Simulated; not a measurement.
Records of electronic-structure calculations.

```cif
data_mg3sbas
_symmetry_space_group_name_H-M 'P3m1'
_symmetry_Int_Tables_number 156
_cell_length_a 4.4124
_cell_length_b 4.4124
_cell_length_c 6.9386
_cell_angle_alpha 90.000
_cell_angle_beta 90.000
_cell_angle_gamma 120.000
_cell_volume 116.99
loop_
_atom_site_label
_atom_site_type_symbol
_atom_site_symmetry_multiplicity
_atom_site_Wyckoff_symbol
_atom_site_fract_x
_atom_site_fract_y
_atom_site_fract_z
_atom_site_occupancy
Mg1 Mg 1 b 0.33333 0.66667 0.65157 1
Mg2 Mg 1 c 0.66667 0.33333 0.37608 1
Mg3 Mg 1 a 0.00000 0.00000 0.99061 1
Sb1 Sb 1 b 0.33333 0.66667 0.21763 1
As1 As 1 c 0.66667 0.33333 0.76411 1
_calc_subject 'Mg3SbAs (built on the sites of a database entry of Mg3Sb2): relaxing the cell for a phonon run'
_calc_method 'DFT PBEsol, scalar-relativistic, plane waves, norm-conserving pseudopotentials'
_calc_program 'unnamed code'
_calc_settings_of_one_run 'cutoff 1142.88 eV, 9×9×4 k-mesh, fixed occupations'
_calc_cost '4 runs, 3 min in all on 8 threads of Arm Neoverse N1, shared host (the runs of this entry)'
_calc_notes 'The structure was built from a prototype and need not be the compound’s stable phase. Spin-orbit coupling is left out, which can matter for the heavy elements here. The starting cell was built on a prototype and not taken from a measurement, so the phase need not exist.'
_calc_space_group_after_relaxation_within_0p01_a 'P3m1'
_calc_lattice_constant_a '4.412 Å'
_calc_lattice_constant_b '4.412 Å'
_calc_lattice_constant_c '6.939 Å'
_calc_volume_per_atom '23.4 Å³'
_calc_gap_on_the_k_mesh '0.451 eV'
```

[Logs are printed without paths, hosts, clocks, repeated set-up lines and the standing remarks that a program may print on its own settings, such as how far it seeks lower states.]

[Hosts, paths, dates, database ids (printed as entryN), source tags and the programs' standing remarks are cut or masked in the printed files.]
